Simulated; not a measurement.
## Be2N (built on the sites of a database entry of Ba2N): from the cell to its phonons

Aim: the vibrations of Be2N (built on the sites of a database entry of Ba2N), their spectra, and whether the structure is stable.

Calculated with an electronic-structure code; DFT PBEsol, scalar-relativistic, plane waves, PseudoDojo norm-conserving pseudopotentials.

The structure was built from a prototype and need not be the compound's stable phase.

## Step 1: Starting point

Symmetry: R-3m, No. 166, trigonal system. Conventional cell: a = 2.210 Å, b = 2.210 Å, c = 12.299 Å, α = 90.00°, β = 90.00°, γ = 120.00°. Be has 3 N at 1.52 Å nearest. Nearest to N lie 6 Be at 1.52 Å. Farther neighbours and most contacts between anions are not listed.

## Step 2: Rough relaxation

The start is far from rest, so a relaxation with loose tolerances brings it close first.

File input.yaml:

```yaml
crystal:
  lattice:
    - [1.10484, 0.63788, 4.09963]
    - [-1.10484, 0.63788, 4.09963]
    - [0.0, -1.27576, 4.09963]
  atoms:
    - { symbol: Be, position: [0.26647, 0.26647, 0.26647] }
    - { symbol: Be, position: [0.73353, 0.73353, 0.73353] }
    - { symbol: "N", position: [0.0, 0.0, 0.0] }
kpoints:
  mp_grid: { grid: [12, 12, 12] }
hamiltonian:
  xc: pbesol
  pseudopotentials: { kind: nc, accuracy: standard }
scf:
  occupations: { method: gaussian, width: 0.1 }
output:
  forces: true
  stress: true
  eigenvalues: true
relax:
  adjacent_minimum: "off"
  f_tol: 0.05
  max_steps: 80
  cell: { stress_tol: 0.5 }
```

Launch:

```console
$ dft run input.yaml --threads 4 --pin off --max-ram 7168MiB --backend cpu --events-out ev --progress --plain --runs-dir out
```

Numbers of over 12 decimals in the logs are rounded to 6 here.

Log:

```text
The last accepted step is kept in <dir> (removed where the run ends without a failure and the disk answers)
[...]
F+E_penalty+E_count = -1038.28237619 eV   max|allowed force component| = 1.576e-3 eV/Å   (the final SCF, on the basis selected at the relaxed cell)
  cell:  # Å, volume = 24.6076 Å³
    - [1.323719, 0.764250, 4.054026]
    - [-1.323719, 0.764250, 4.054026]
    - [2.8368779802406333e-17, -1.528499, 4.054026]
  atoms:
    - { symbol: Be, position: [0.267766, 0.267766, 0.267766] }
    - { symbol: Be, position: [0.732234, 0.732234, 0.732234] }
    - { symbol: N, position: [0, 0, 0] }
[key lines of the parts left out:]
SCF converged after 4 iterations
Free energy (F): -1038.282376 eV
Fermi energy:    8.686347 eV
P = ⅓ Tr σ = 0.0084 GPa (0.084 kbar)
```

Run time: 26 s. Hardware: 4 threads of Arm Neoverse V2, shared host; peak memory 0.48 GiB.

This run has no spin polarisation although its electron count is odd.

Step by step:

```tsv
step	energy less that of the first step (eV)	largest force component (eV/Å)	pressure (GPa)	volume (Å³)
1	0.0000	2.6354	128.72	17.34
2	-1.5269	0.9495	80.26	19.02
3	-2.4777	0.6428	44.20	20.87
4	-2.9531	0.3279	15.54	22.82
5	-3.0399	0.1032	2.27	23.55
6	-3.0416	0.0347	0.16	23.70
7*	-3.1458	0.0304	6.44	23.70
8	-3.1652	0.0777	1.51	24.46
9	-3.1659	0.0733	-0.44	24.69
10	-3.1663	0.0016	0.00	24.61
11*	-3.1665	0.0016	0.01	24.61
```

Relaxation steps marked * repeat the geometry before them on a plane-wave basis chosen anew for their cell, so energy and pressure can jump there.

Forces are held to the 12 operations that the run works with; a distortion that breaks them can't arise in this run.

```tsv
cell as run	before	after	change
a (Å)	4.294	4.333	+0.9 %
b (Å)	4.294	4.333	+0.9 %
c (Å)	4.294	4.333	+0.9 %
α (°)	29.82	35.58	+19.3 %
β (°)	29.82	35.58	+19.3 %
γ (°)	29.82	35.58	+19.3 %
volume (Å³/atom)	5.78	8.20	+41.9 %
```

The atoms that moved most (Å, as changes of fractional coordinates times the final cell):

```tsv
atom	dx	dy	dz	length
Be1	0.000	0.000	0.016	0.016
Be2	0.000	0.000	-0.016	0.016
```

The relaxed structure:

```
Be N
1.0
     1.32372    0.76425    4.05403
    -1.32372    0.76425    4.05403
     0.00000   -1.52850    4.05403
Be N
2 1
Cartesian
  0.0000 0.0000 3.2566
  0.0000 0.0000 8.9055
  0.0000 0.0000 0.0000
```

Numbers from this step:

```
pressure          : 0.008417 GPa
volume per atom   : 8.203 Å³
gap on the k-mesh : 0 eV
```

In this step the volume went from 5.78 to 8.20 Å³/atom.

## Step 3: Relaxation

Harmonic phonons are second derivatives at a point where the forces vanish, and they are wanted at zero stress, so atoms and cell are relaxed first.

File input.yaml:

```yaml
crystal:
  lattice:
    - [1.3237190824, 0.7642495685, 4.0540261799]
    - [-1.3237190824, 0.7642495685, 4.0540261799]
    - [0.0, -1.5284991371, 4.0540261799]
  atoms:
    - { symbol: Be, position: [0.2677659351, 0.2677659351, 0.2677659351] }
    - { symbol: Be, position: [0.7322340649, 0.7322340649, 0.7322340649] }
    - { symbol: "N", position: [0.0, 0.0, 0.0] }
kpoints:
  mp_grid: { grid: [18, 18, 18] }
hamiltonian:
  xc: pbesol
  pseudopotentials: { kind: nc, accuracy: standard }
scf:
  occupations: { method: gaussian, width: 0.1 }
output:
  forces: true
  stress: true
  eigenvalues: true
  write_density: true
  write_potential: true
  elf: true
  volumetric_format: npy
relax:
  adjacent_minimum: "off"
  f_tol: 0.005
  max_steps: 80
  cell: { stress_tol: 0.05 }
```

Log:

```text
[...]
Crystal: 3 atoms, lattice volume = 24.608 Å³
Basis set: ecut = 1197.300995 eV, 2333 PW (Γ), FFT grids on a1−a2, a2, −a2+a3, exchange–correlation on 60×100×60 points (8 copies of the dense FFT grid, shifted against one another)
Bands: 11, of which v1, the nominal top of the filled ones, is band 7 counted from 1 (6 counted from 0)
Symmetry: 12 space group operations
[...]
k-points: 580 of 5832
[...]
SCF iter   1: F=—  HF=-1039.090047 eV  |F-HF|=—  |Δ(HF+E_count)|=         —  Δρ=8.94e-2  dr2=2.62e0  ethr=3.10e-3  ⟨swp⟩=6.1  Hψ=49307  notcnv=0
[...]
SCF iter   7: F=-1038.285971 eV  HF=-1038.285971 eV  |F-HF|=8.94e-11  |Δ(HF+E_count)|=   1.12e-8  Δρ=1.40e-6  dr2=1.43e-10  ethr=2.22e-10  ⟨swp⟩=5.4  Hψ=32099  notcnv=0
SCF 1 converged in 7 iterations: F = -1038.285971 eV  dr2 = 1.43e-10
relax step   1: F+E_penalty+E_count = -1038.28597062 eV  Δ(F+E_penalty+E_count) = +0.000e0 eV  max|allowed force component| = 2.494e-2 eV/Å  Δτ_max = 0.0000 Å  P = -0.052 GPa  Ω = 24.608 Å³  (7 SCF iters, dr2 threshold 1.00e-7 eV, accepted)
Crystal: 3 atoms, lattice volume = 24.430 Å³
Basis set: ecut = 1197.300995 eV, 2321 PW (Γ), FFT grids on a1−a2, a2, −a2+a3, exchange–correlation on 60×100×60 points (8 copies of the dense FFT grid, shifted against one another)
[...]
SCF iter   4: F=-1038.286302 eV  HF=-1038.286303 eV  |F-HF|=5.60e-8  |Δ(HF+E_count)|=   2.21e-7  Δρ=2.30e-5  dr2=7.85e-8  ethr=1.75e-9  ⟨swp⟩=10.3  Hψ=46418  notcnv=0
SCF 2 converged in 4 iterations: F = -1038.286302 eV  dr2 = 7.85e-8
relax step   2: F+E_penalty+E_count = -1038.28630245 eV  Δ(F+E_penalty+E_count) = -3.318e-4 eV  max|allowed force component| = 3.047e-3 eV/Å  Δτ_max = 0.0063 Å  P = +0.205 GPa  Ω = 24.430 Å³  energy of the carried Pulay correction = +3.316e-5 eV  (4 SCF iters, dr2 threshold 2.27e-7 eV, accepted)
Crystal: 3 atoms, lattice volume = 24.450 Å³
[...]
SCF iter   3: F=-1038.286316 eV  HF=-1038.286316 eV  |F-HF|=2.16e-8  |Δ(HF+E_count)|=   6.54e-7  Δρ=3.12e-5  dr2=9.17e-8  ethr=1.44e-9  ⟨swp⟩=7.3  Hψ=38278  notcnv=0
SCF 3 converged in 3 iterations: F = -1038.286316 eV  dr2 = 9.17e-8
relax step   3: F+E_penalty+E_count = -1038.28631609 eV  Δ(F+E_penalty+E_count) = -1.364e-5 eV  max|allowed force component| = 6.691e-3 eV/Å  Δτ_max = 0.0004 Å  P = +0.084 GPa  Ω = 24.450 Å³  energy of the carried Pulay correction = +2.946e-5 eV  (3 SCF iters, dr2 threshold 1.87e-7 eV, accepted)
[...]
relax step   4: F+E_penalty+E_count = -1038.28631818 eV  Δ(F+E_penalty+E_count) = -2.087e-6 eV  max|allowed force component| = 3.165e-3 eV/Å  Δτ_max = 0.0001 Å  P = +0.022 GPa  Ω = 24.456 Å³  energy of the carried Pulay correction = +2.827e-5 eV  (4 SCF iters, dr2 threshold 1.93e-8 eV, accepted)
[...]
SCF iter   1: F=—  HF=-1038.286308 eV  |F-HF|=—  |Δ(HF+E_count)|=         —  Δρ=1.07e-5  dr2=1.50e-9  ethr=7.90e-8  ⟨swp⟩=2.8  Hψ=65473  notcnv=0
eigensolver tolerance schedule: the retry pair's looser diagonalisation over-reported the residual by 6836.23 of it (diagonalisation noise at 0.21 of the residual, at the tolerance the schedule requests for it); recorded, not acted on — ethr = c·dr2/N_el stays at c = 1.0e-1
[...]
SCF iter   2: F=—  HF=-1038.286294 eV  |F-HF|=—  |Δ(HF+E_count)|=   1.46e-5  Δρ=5.93e-6  dr2=1.26e-9  ethr=1.16e-11  ⟨swp⟩=3.3  Hψ=12632  notcnv=0
[...]
SCF iter   4: F=-1038.286294 eV  HF=-1038.286294 eV  |F-HF|=9.09e-12  |Δ(HF+E_count)|=  1.32e-10  Δρ=4.49e-7  dr2=1.81e-11  ethr=1.00e-12  ⟨swp⟩=4.1  Hψ=28564  notcnv=0
SCF 5 converged in 4 iterations: F = -1038.286294 eV  dr2 = 1.81e-11
relax step   5: F+E_penalty+E_count = -1038.28629373 eV  Δ(F+E_penalty+E_count) = +2.444e-5 eV  max|allowed force component| = 3.172e-3 eV/Å  Δτ_max = 0.0000 Å  P = +0.019 GPa  Ω = 24.456 Å³  stress off target by 2.68e-2 GPa  SCF on the basis re-selected at this cell (its energy is not comparable with the rows above)  (4 SCF iters)
basis re-selected at this cell: Δ(F+E_penalty+E_count) = +2.444e-5 eV, ΔP = -0.003 GPa vs the last step (what re-selecting the basis moved, of the pressure what is left beyond the Pulay correction that the steps carried, after the strain that the cell walked since its last selection, with what the two solves' SCF thresholds leave and, on support functions, any second-order correction that the steps lacked; it is no m [...]
SCF converged after 4 iterations
Free energy (F): -1038.286294 eV
[...]
Internal energy: -1038.282732 eV  (E = F + TS)
E sigma→0 (E₀):  -1038.284513 eV
Entropy (-TS):   -0.003562 eV (-1.187 meV/atom)
Fermi energy:    8.765450 eV
[...]
--- Forces (eV/Å), atoms counted from 1 ---
  atom   1  Be     0.00000000     0.00000000    -0.00317164
  atom   2  Be    -0.00000000    -0.00000000     0.00317164
  atom   3  N     -0.00000000    -0.00000000    -0.00000000
  max |Σ_I F_I| component: 1.16e-17 eV/Å
--- Stress (GPa, compression-positive) ---
        0.014863      -0.000000       0.000000
       -0.000000       0.014863      -0.000000
        0.000000      -0.000000       0.026844
  P = ⅓ Tr σ = 0.0189 GPa (0.189 kbar)
--- Band table (eV; the first three rows and the last of 580) ---
  k-point 0: bands = [... 3 lower, 2.0302, 3.6784, 6.4346, 6.4346, 16.5008, 16.5624, 16.9828, 16.9828]
  k-point 1: bands = [... 3 lower, 2.0357, 3.7915, 6.1522, 6.3373, 16.4155, 16.6598, 17.0343, 17.1245]
  k-point 2: bands = [... 3 lower, 2.0611, 4.1169, 5.3966, 6.0715, 16.0578, 16.8610, 17.2238, 17.4864]
  k-point 579: bands = [... 3 lower, -0.4795, 6.4044, 6.4044, 8.9382, 13.2796, 16.6409, 17.1763, 17.1763]
--- Relaxed structure (4 steps of the walk, 4 accepted, 1 SCFs on fresh bases) ---
[...]
cell:  # Å, volume = 24.4559 Å³
    - [1.324232, 0.764546, 4.025916]
    - [-1.324232, 0.764546, 4.025916]
    - [0, -1.529091, 4.025916]
  atoms:
    - { symbol: Be, position: [0.267269, 0.267269, 0.267269] }
    - { symbol: Be, position: [0.732731, 0.732731, 0.732731] }
    - { symbol: N, position: [0, 0, 0] }
```

Run time: 46 s. Hardware: 4 threads; peak memory 0.85 GiB.

Step by step:

```tsv
step	energy less that of the first step (eV)	largest force component (eV/Å)	pressure (GPa)	volume (Å³)
1	0.0000	0.0249	-0.05	24.61
2	-0.0003	0.0030	0.20	24.43
3	-0.0003	0.0067	0.08	24.45
4	-0.0003	0.0032	0.02	24.46
5*	-0.0003	0.0032	0.02	24.46
```

Relaxation steps marked * repeat the geometry before them on a plane-wave basis chosen anew for their cell, so energy and pressure can jump there.

Forces are held to the 12 operations that the run works with; a distortion that breaks them can't arise in this run.

```tsv
conventional cell, symmetrised	before	after	change
a (Å)	2.647	2.648	+0.0 %
b (Å)	2.647	2.648	+0.0 %
c (Å)	12.162	12.078	-0.7 %
volume (Å³/atom)	8.20	8.15	-0.6 %
```

Final coordinates:

```xyz
3
Lattice="1.3242 0.7645 4.0259 -1.3242 0.7645 4.0259 0.0000 -1.5291 4.0259" Properties=species:S:1:pos:R:3 pbc="T T T"
Be    0.0000    0.0000    3.2280
Be    0.0000    0.0000    8.8497
N     0.0000    0.0000    0.0000
```

This step gave:

```yaml
pressure: 0.01886 GPa
volume_per_atom: 8.152 Å³
```

Electrostatic potential energy in the ac plane of the conventional cell at fractional y = 0.000, with atoms of Be and N within 0.2 Å of it. With pseudopotentials it is smooth inside the atoms' cores, unlike the true potential.

Values in eV, 24 rows by 16 columns, each cell a mean:
```
-27 -26 -22 -10   1   4   4   3   3   3   4   4   1 -10 -22 -26
  4   5   6   6   6   4   2   0   0   1   2   4   6   6   6   5
 10  10  10   9   8   7   6   5   4   5   6   7   8   9  10  10
 10  10  10  10  10  10  10   9   9   9  10  10  10  10  10  10
  2   3   4   6   7   9  10  10  10  10  10   9   7   6   4   3
-25 -23 -18  -9  -1   4   7   9   9   9   7   4  -1  -9 -18 -23
-27 -29 -27 -16  -4   2   5   7   7   7   6   2  -4 -16 -27 -29
-10  -8  -4   0   3   4   4   3   3   3   4   4   3   0  -4  -8
  7   7   7   7   6   5   3   1   1   1   3   5   6   7   7   7
  9   9   8   7   6   4   2   1   0   1   2   4   6   7   8   9
 10  10  10   9   8   7   6   5   5   5   6   7   8   9  10  10
 11  11  11  10  10  10   9   9   9   9   9  10  10  10  11  11
 11  10  10  10  10   9   9   8   8   8   9   9  10  10  10  10
 10   9   9   8   7   6   4   3   3   3   4   6   7   8   9   9
  9   8   8   7   6   4   2   1   0   1   2   4   6   7   8   8
  4   5   5   6   6   5   3   2   1   2   3   5   6   6   5   5
-20 -18 -13  -5   1   4   5   5   5   5   5   4   1  -5 -13 -18
-27 -29 -29 -17  -4   2   6   8   8   8   6   2  -5 -17 -29 -29
-16 -14  -9  -3   2   6   8   9  10   9   8   6   2  -3  -9 -14
  6   6   7   8   9   9  10  10  10  10  10   9   9   8   7   6
 10  10  10  10  10   9   9   8   8   8   9   9  10  10  10  10
 10  10   9   9   7   6   4   3   2   3   4   6   7   9   9  10
 -6  -4   0   3   5   4   2   1   0   1   2   4   5   3   0  -4
-30 -30 -29 -17  -2   4   5   5   4   5   5   4  -2 -17 -29 -30
```
Columns run along a (2.6 Å; values clipped at the 3rd and 97th percentile), rows up along c (12.1 Å), edges of the conventional cell, whose origin can differ from the input's. Atoms in or near the plane, at fractional coordinates: Be at (0.00, 0.27), Be at (0.00, 0.73), N at (0.00, 0.00).

Valence density in the ac plane of the conventional cell at fractional y = 0.000, with atoms of Be and N within 0.2 Å of it. It is the smooth field of the valence electrons, not physical close to the nuclei.

Values in e/Å³, 24 rows by 16 columns, each cell a mean:
```
 3  3  3  2  1  1  0  0  0  0  0  1  1  2  3  3
 1  1  1  0  0  0  0  0  0  0  0  0  0  1  1  1
 0  0  0  0  0  0  0  0  0  0  0  0  0  0  0  0
 0  0  0  0  0  0  0  0  0  0  0  0  0  0  0  0
 0  0  0  0  0  0  0  0  0  0  0  0  0  0  0  0
 5  3  1  0  0  0  0  0  0  0  0  0  0  0  1  3
19 12  3  1  0  0  0  0  0  0  0  0  0  0  2 11
 0  0  0  0  0  1  1  1  1  1  1  1  0  0  0  0
 0  0  0  0  0  1  1  1  1  1  1  1  0  0  0  0
 0  0  0  0  0  0  0  0  0  0  0  0  0  0  0  0
 0  0  0  0  0  0  0  0  0  0  0  0  0  0  0  0
 0  0  0  0  0  0  0  0  0  0  0  0  0  0  0  0
 0  0  0  0  0  0  0  0  0  0  0  0  0  0  0  0
 0  0  0  0  0  0  0  0  0  0  0  0  0  0  0  0
 0  0  0  0  0  0  0  0  1  1  0  0  0  0  0  0
 0  0  0  0  0  1  1  1  1  1  1  1  0  0  0  0
 2  1  1  0  0  1  1  1  1  1  1  1  0  0  1  1
21 13  3  0  0  0  0  0  0  0  0  0  0  1  3 13
 1  0  0  0  0  0  0  0  0  0  0  0  0  0  0  1
 0  0  0  0  0  0  0  0  0  0  0  0  0  0  0  0
 0  0  0  0  0  0  0  0  0  0  0  0  0  0  0  0
 0  0  0  0  0  0  0  0  0  0  0  0  0  0  0  0
 1  1  1  1  1  0  0  0  0  0  0  0  1  1  1  1
 2  3  3  2  1  1  0  0  0  0  0  1  1  2  3  3
```
Columns run along a (2.6 Å), rows up along c (12.1 Å), edges of the conventional cell, whose origin can differ from the input's. Atoms in or near the plane, at fractional coordinates: Be at (0.00, 0.27), Be at (0.00, 0.73), N at (0.00, 0.00).

ELF in the ac plane of the conventional cell at fractional y = 0.000, with atoms of Be and N within 0.2 Å of it. It is the smooth field of the valence electrons, not physical close to the nuclei.

Ten even steps from '0' (0.09) to '9' (0.89), each cell a mean:
```
4578875212578875
6766542000245667
2223222111222222
3334444444444433
3333333333333333
5410022222210024
9840145666541048
0012577888875200
0012467888764210
0001234444432100
1111222222222111
3333344444443333
2223333333333322
0001122222221100
0001345555543100
0013578888865310
2201467777764212
9940034444430059
2210122222221001
4444444333444444
3333333333333333
4333321101123334
7777753101357777
1268985312589863
```
Columns run along a (2.6 Å), rows up along c (12.1 Å), edges of the conventional cell, whose origin can differ from the input's. Atoms in or near the plane, at fractional coordinates: Be at (0.00, 0.27), Be at (0.00, 0.73), N at (0.00, 0.00).

In this step the volume went from 8.20 to 8.15 Å³/atom.

## Step 4: Tight relaxation

Phonons need a cell at rest on their own settings, so the relaxation is repeated with tight tolerances on forces and stress on the k mesh and occupations of the first response run.

File input.yaml:

```yaml
crystal:
  lattice:
    - [1.3242316831, 0.7645455187, 4.0259162927]
    - [-1.3242316831, 0.7645455187, 4.0259162927]
    - [0.0, -1.5290910374, 4.0259162926]
  atoms:
    - { symbol: Be, position: [0.2672689577, 0.2672689577, 0.2672689577] }
    - { symbol: Be, position: [0.7327310423, 0.7327310423, 0.7327310423] }
    - { symbol: "N", position: [0.0, 0.0, 0.0] }
kpoints:
  mp_grid: { grid: [18, 18, 18] }
hamiltonian:
  xc: pbesol
  pseudopotentials: { kind: nc, accuracy: standard }
scf:
  occupations: { method: methfessel_paxton, width: 0.15 }
output:
  forces: true
  stress: true
  eigenvalues: true
relax:
  adjacent_minimum: "off"
  f_tol: 0.001
  max_steps: 60
  cell: { stress_tol: 0.01 }
```

Log:

```text
[...]
Crystal: 3 atoms, lattice volume = 24.456 Å³
Basis set: ecut = 1197.300995 eV, 2321 PW (Γ), FFT grids on a1−a3, a2−a3, a3, exchange–correlation on 60×60×100 points (8 copies of the dense FFT grid, shifted against one another)
Bands: 11, of which v1, the nominal top of the filled ones, is band 7 counted from 1 (6 counted from 0)
Symmetry: 12 space group operations
[...]
--- Relaxed structure (3 steps of the walk, 3 accepted, 1 SCFs on fresh bases) ---
[...]
cell:  # Å, volume = 24.4459 Å³
    - [1.324242, 0.764551, 4.024210]
    - [-1.324242, 0.764551, 4.024210]
    - [0, -1.529103, 4.024210]
  atoms:
    - { symbol: Be, position: [0.267228, 0.267228, 0.267228] }
    - { symbol: Be, position: [0.732772, 0.732772, 0.732772] }
    - { symbol: N, position: [0, 0, 0] }
[key lines of the parts left out:]
SCF converged after 6 iterations
Free energy (F): -1038.284596 eV
Fermi energy:    8.771251 eV
P = ⅓ Tr σ = 0.0070 GPa (0.070 kbar)
```

It took 34 s on 4 threads; peak memory 0.84 GiB.

Little changed from the start: no atom moved by 0.005 Å and no cell edge by 0.1 %.

Numbers from this step:

```yaml
pressure: 0.007014 GPa
volume_per_atom: 8.149 Å³
```

The largest force component left is 0.52 meV/Å and the pressure is 0.007 GPa, within the tolerances set. The cell now holds 8.15 Å³/atom.

(Continued in part 2 of 2.)

[Logs are printed without paths, hosts, clocks, repeated set-up lines and the standing remarks that a program may print on its own settings, such as how far it seeks lower states.]

[Hosts, paths, dates, database ids (printed as entryN), source tags and the programs' standing remarks are cut or masked in the printed files.]
